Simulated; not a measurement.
## Simulated STM of Rh(110)-(2x1)-Ce surface alloy

The cell holds 10 atoms: 9 Rh and 1 Ce. Cell: a = 3.800 Å, b = 5.374 Å, c = 23.666 Å, α = 90.0°, β = 90.0°, γ = 90.0°. Vacuum lies along c.

```xyz
10
Lattice="3.8000 0.0000 0.0000 0.0000 5.3740 0.0000 0.0000 0.0000 23.6660" Properties=species:S:1:pos:R:3
Rh    0.0000    0.0000    8.5000
Rh    0.0000    2.6870    8.5000
Rh    1.9000    1.3435    9.8435
Rh    1.9000    4.0305    9.8435
Rh    0.0000    0.0000   11.0593
Rh    0.0000    2.6870   11.1154
Rh    1.9000    1.3402   12.4972
Rh    1.9000    4.0338   12.4972
Rh    0.0000    0.0000   13.7083
Ce    0.0000    2.6870   14.0157
```

- method: plane-wave DFT, LDA, built-in PAW; Tersoff-Hamann images (and 2 further levels or steps)
- program: unnamed code
- settings of one run: cutoff 420 eV, 16×12×1 k-mesh, Fermi-Dirac occupations, smearing width 0.05 eV, surface Rh(110)-(2x1)-Ce surface alloy, biases (-0.05, -0.4, -1.2, 0.05, 0.4, 1.2) V, heights (3.5) Å, PAW set soft 2
- cost: 4 runs, 23 min in all on 4 threads of Arm Neoverse V1, shared host (the runs of this entry)
- notes: In doubt: a part-filled 4f shell, where there is one, can sit in one of many states (in some of the runs), so energies may not be the lowest and differences between runs may mislead. The program’s warnings: xc potential rough in thin density. Windows of 0.1 eV or less hold few states of the mesh, so their images are sensitive to sampling. The in-plane cell was held at the value typed in, not relaxed. The main runs have no spin polarisation; a magnetic state could lie lower and would change these results. Spin-orbit coupling is left out, which matters for the bands of elements this heavy.
- work function: 3.15 eV
- filled states, sample bias -0.05 V, setpoint the mean density at 3.5 Å: corrugation 0.27 Å, highest 1.1 Å off the nearest upper atom (Ce)
- filled states, sample bias -0.4 V, setpoint the mean density at 3.5 Å: corrugation 0.20 Å, highest over Ce
- filled states, sample bias -1.2 V, setpoint the mean density at 3.5 Å: corrugation 0.10 Å, highest over Rh
- empty states, sample bias +0.05 V, setpoint the mean density at 3.5 Å: corrugation 0.33 Å, highest 1.4 Å off the nearest upper atom (Rh)
- empty states, sample bias +0.4 V, setpoint the mean density at 3.5 Å: corrugation 0.39 Å, highest over Rh
- empty states, sample bias +1.2 V, setpoint the mean density at 3.5 Å: corrugation 0.21 Å, highest 0.7 Å off the nearest upper atom (Ce)

The bright spots lie over a site between the upper atoms or, by bias and height, over Ce or, by bias and height, over Rh in the filled states and over a site between the upper atoms or, by bias and height, over Rh or, by bias and height, over a point to the side of Ce in the empty states, with corrugations from 0.10 to 0.39 Å. Between 3 and 5 Å the density falls as exp(−2κz) with κ from 0.82 to 0.97 Å⁻¹, so the current drops by a factor of 5.2 to 7.0 per ångström.

[Logs are printed without paths, hosts, clocks, repeated set-up lines and the standing remarks that a program may print on its own settings, such as how far it seeks lower states.]

[Hosts, paths, dates, database ids (printed as entryN), source tags and the programs' standing remarks are cut or masked in the printed files.]
